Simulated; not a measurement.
Records of electronic-structure calculations.

```cif
data_bpd3c
_symmetry_space_group_name_H-M 'Pm-3m'
_symmetry_Int_Tables_number 221
_cell_length_a 4.0039
_cell_length_b 4.0039
_cell_length_c 4.0039
_cell_angle_alpha 90.000
_cell_angle_beta 90.000
_cell_angle_gamma 90.000
_cell_volume 64.19
loop_
_atom_site_label
_atom_site_type_symbol
_atom_site_symmetry_multiplicity
_atom_site_Wyckoff_symbol
_atom_site_fract_x
_atom_site_fract_y
_atom_site_fract_z
_atom_site_occupancy
B1 B 1 a 0.00000 0.00000 0.00000 1
Pd1 Pd 3 c 0.00000 0.50000 0.50000 1
C1 C 1 b 0.50000 0.50000 0.50000 1
_calc_subject 'Lattice dynamics of BPd3C (built on the sites of a database entry of AlPt3C)'
_calc_method 'DFT PBEsol, scalar-relativistic, plane waves, PAW'
_calc_program 'unnamed code'
_calc_settings_of_one_run 'cutoff 420 eV, 8×8×8 k-mesh, 2×2×2 q-mesh, Methfessel-Paxton occupations, smearing width 0.15 eV'
_calc_cost '5 runs, 1.9 min in all on 8 threads of Arm Neoverse V2, shared host (the runs of this entry)'
_calc_notes 'The structure was built from a prototype and need not be the compound’s stable phase. The program’s warnings: eigensolver not converged and vibrations at or below zero. With no gap, or one that is small against the smearing, the frequencies hang on the k mesh and the smearing, most of all near Kohn anomalies. The phonon runs are without spin polarisation, although the cell has an odd electron count. A phonon run warned that its eigensolver left some bands unconverged in a pass. The starting cell was built on a prototype and not taken from a measurement, so the phase need not exist. The q mesh stands for a supercell only 8.0 Å across, so branches between the solved wavevectors are rough. These are harmonic frequencies at zero temperature: anharmonic shifts, linewidths and thermal expansion are left out.'
_calc_space_group_after_relaxation_within_0p01_a 'Pm-3m'
_calc_volume_per_atom '12.8 Å³'
_calc_electronic_character 'no gap on this mesh'
_calc_highest_optical_mode_at_the_zone_centre_no_lo_to_term '453 cm⁻¹'
_calc_lowest_optical_zone_centre_mode '-295 cm⁻¹'
_calc_lowest_mode_on_the_q_mesh_acoustic_modes_at_gamma_apart '-295 cm⁻¹'
_calc_highest_frequency_on_the_path_or_at_a_solved_wavevector '712 cm⁻¹'
_calc_imaginary_modes_on_the_2x2x2_q_mesh 'yes'
```

[Logs are printed without paths, hosts, clocks, repeated set-up lines and the standing remarks that a program may print on its own settings, such as how far it seeks lower states.]

[Hosts, paths, dates, database ids (printed as entryN), source tags and the programs' standing remarks are cut or masked in the printed files.]
